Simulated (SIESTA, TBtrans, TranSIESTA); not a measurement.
## Au chain with two Na atoms in line as built, then relaxed: current against bias, fitted and tested on a withheld row

System: Au chain with two Na atoms in line as built, then relaxed, 10 Au and 2 Na in the cell. Cell as run: a = 9.000, b = 9.000, c = 32.310 Å, angles 90.0, 90.0, 90.0°, 12 atoms.

Method: PBE, numerical atomic orbitals (SZP), PseudoDojo norm-conserving files converted to PSML; open system by non-equilibrium Green functions (SIESTA 5.4.2, TranSIESTA 5.4.2 and TBtrans 5.4.2). Spin-orbit coupling is left out.

Current through one cell, both spins, from the zero-bias transmission.

Computed values, one withheld:

```tsv
bias (V)	current (μA)
0	0.00
0.25	12.71
0.5	25.43
0.75	?
1	45.55
1.25	53.10
1.5	59.58
```

**Question.** What current should the row at bias = 0.75 V hold? Fit a suitable law to the other rows.

**Law.** With a transmission fixed at zero bias and a window split evenly, the current is odd in the bias: the first term is the conductance and the next ones follow the change of the transmission across the window. In symbols, I = c1 V + c3 V³ + c5 V⁵, with current in μA.

**Fit.** Least squares on 5 rows gives c1 = 52.4577, c3 = -7.9456 and c5 = 1.0134.

```tsv
bias (V)	computed	fit	computed − fit
0.25	12.71	12.991	-0.281
0.5	25.43	25.267	0.163
1	45.55	45.526	0.024
1.25	53.10	53.146	-0.046
1.5	59.58	59.566	0.014
```

In this fit the linear term is a conductance of 0.677 G₀ (G₀ = 77.48 μS).

**Prediction.** At bias = 0.75 V the law predicts 36.232 μA. The computed value is 36.46 μA, 0.228 above the prediction (0.6 % of it). The row lies between fitted rows, so this is an interpolation. The miss is 1.5 times the rms residual of the fit, 0.147.

Wall times in the study that this comes from, which may hold more runs than are used here (TBtrans, transmission, PBE, NaAu5, 12 atoms, k-mesh 1×1×2, basis SZP, transverse mesh 1×1): 6 runs, 0.92 s each, on 4 MPI ranks of Arm Neoverse V2, shared host.

Each time is that of one step. Some steps read the files of earlier runs, which need not all be listed here.

[Logs are printed without paths, hosts, clocks, repeated set-up lines and the standing remarks that a program may print on its own settings, such as how far it seeks lower states.]

[Hosts, paths, dates, database ids (printed as entryN), source tags and the programs' standing remarks are cut or masked in the printed files.]
